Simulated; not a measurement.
## Generalised stacking fault on (111) (shuffle set) of a GaAs-GaSb solid solution (48 atoms): a reference run and its variants

The cell holds 48 atoms: 24 Ga, 10 Sb and 14 As. Its edges and angles: a = 8.267 Å, b = 7.159 Å, c = 20.322 Å, α = 90.0°, β = 85.1°, γ = 90.0°. It derives from GaAs and GaSb. Zinc-blende GaAs lattice (a = 5.8453 Å, the value set for the mixture), cell with z along [111], 2 x 1 x 2 periods; the third cell vector is tilted by 0.417 of 1/2[1-10] and lengthened by 0 Å, so the cell holds one fault (shuffle set); displaced by a Gaussian of 0.01 Å; 10 of 24 As sites given to Sb at random (lattice constant by Vegard's rule between GaAs and GaSb).

Geometry: as built.

Reference run: Kohn-Sham DFT, PBE, PAW (set soft_2), plane waves, cutoff 420 eV, k-mesh 2×2×1, fermi-dirac smearing of 0.025 eV.

| Item | Value |
| --- | --- |
| r.m.s. force component | 0.5541 eV/Å |
| pressure | 3.435 GPa |
| spacing of highest filled and lowest empty level | 0.0526 eV |
| SCF cycles | 9 |
| time | 3.7 min on 4 threads of Arm Neoverse V2, shared host |

**Question.** The same geometry is run again with each of these changes. How far do the results move, and how long does each run take?
- Γ point alone
- functional r2SCAN (500 eV)
- cutoff 600 eV
- cutoff 200 eV
- support functions medium
- rPW86 exchange with PBE correlation+rVV10

Differences are against the plane-wave reference (Kohn-Sham DFT, PBE, PAW (set soft_2), plane waves), whose r.m.s. force component is 0.554 eV/Å. Energies are set beside the reference only for runs with its functional, potentials and electron count. The program adds a Pulay correction for the finite basis to its stress, so pressure follows the cutoff otherwise than in a code without one. Times are for 4 threads of Arm Neoverse V2, shared host. The reference's time includes Bader charges, the DOS and grids, which some other runs skip.

```tsv
run	Δ force, r.m.s. (meV/Å)	share of r.m.s. force (%)	Δ energy (meV/atom)	Δ pressure (GPa)	cycles	time	host memory (GiB)
reference	-	-	-	-	9	3.7 min	5.3
Γ point alone	154	27.9	239	1.75	12	19 s	1.7
functional r2SCAN (500 eV)	50.3	9.08	-	-2.44	10	2.6 min	6.0
cutoff 600 eV	0.088	0.016	-1.34	-9.0e-4	9	2.4 min	6.3
cutoff 200 eV	83.7	15.1	7625	0.0366	11	35 s	3.1
support functions medium	0.436	0.0786	-1.50	0.0039	20	3.9 min	2.6
rPW86 exchange with PBE correlation+rVV10	19.8	3.58	-	1.27	11	99 s	5.8
```

Among the changes of functional, dispersion, potentials or spin set against this reference, functional r2SCAN (500 eV) moves the forces most, by 50 meV/Å r.m.s. (9.1 %). Among numerical settings the force difference runs from 0.088 meV/Å (cutoff 600 eV) to 154 meV/Å (Γ point alone). Differences between support functions and plane waves include what basis error the plane-wave run still has. 

[Logs are printed without paths, hosts, clocks, repeated set-up lines and the standing remarks that a program may print on its own settings, such as how far it seeks lower states.]

[Hosts, paths, dates, database ids (printed as entryN), source tags and the programs' standing remarks are cut or masked in the printed files.]
